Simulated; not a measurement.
Computed results, one entry a study.

## BiAs (built on the sites of a database entry of SbAs): phonons and vibrational spectra

It takes space group Fm-3m (No. 225, cubic). Conventional cell: a = 5.901 Å, b = 5.901 Å, c = 5.901 Å, α = 90.00°, β = 90.00°, γ = 90.00°. Nearest to Bi lie 6 As at 2.95 Å. Nearest to As lie 6 Bi at 2.95 Å. Farther neighbours are not listed.

```
Bi As
1.0
     2.08616    1.20444    3.40668
    -2.08616    1.20444    3.40668
     0.00000   -2.40888    3.40668
Bi As
1 1
Direct
  0.50000 0.50000 0.50000
  0.00000 0.00000 0.00000
```

- method: DFT LDA, scalar-relativistic, plane waves, PAW
- program: unnamed code
- settings of one run: cutoff 420 eV, 12×12×12 k-mesh, 4×4×4 q-mesh, Gaussian occupations, smearing width 0.01 eV
- cost: 6 runs, 4.9 min in all on 8 threads of Arm Neoverse V2, shared host (the runs of this entry)
- notes: The structure was built from a prototype and need not be the compound’s stable phase. The program’s warnings: phonon interpolation lacks dipole term and vibrations at or below zero. The relaxed cell left the space group of the starting entry, even within 0.1 Å, so it may not be the phase that the entry, or a measurement on it, describes. With no gap, or one that is small against the smearing, the frequencies hang on the k mesh and the smearing, most of all near Kohn anomalies. Spin-orbit coupling is left out, which can matter for the heavy elements here. The starting cell was built on a prototype and not taken from a measurement, so the phase need not exist. These are harmonic frequencies at zero temperature: anharmonic shifts, linewidths and thermal expansion are left out.
- space group after relaxation (within 0.01 Å): Fm-3m
- volume per atom: 25.7 Å³
- gap on the k-mesh: 0.0497 eV
- highest optical mode at the zone centre (no LO-TO term): -131 cm⁻¹
- lowest optical zone-centre mode: -131 cm⁻¹
- lowest mode on the q mesh (acoustic modes at Γ apart): -131 cm⁻¹
- highest frequency on the path or at a solved wavevector: 174 cm⁻¹
- imaginary modes on the 4×4×4 q mesh: yes

Modes are clearly imaginary (beyond 10i cm⁻¹) at 1 of the 8 irreducible wavevectors, most at Γ (130.6i cm⁻¹), so this structure is not a minimum of the energy. The optical modes at Γ form one degenerate level at -131 cm⁻¹ (negative means imaginary).

[Logs are printed without paths, hosts, clocks, repeated set-up lines and the standing remarks that a program may print on its own settings, such as how far it seeks lower states.]

[Hosts, paths, dates, database ids (printed as entryN), source tags and the programs' standing remarks are cut or masked in the printed files.]
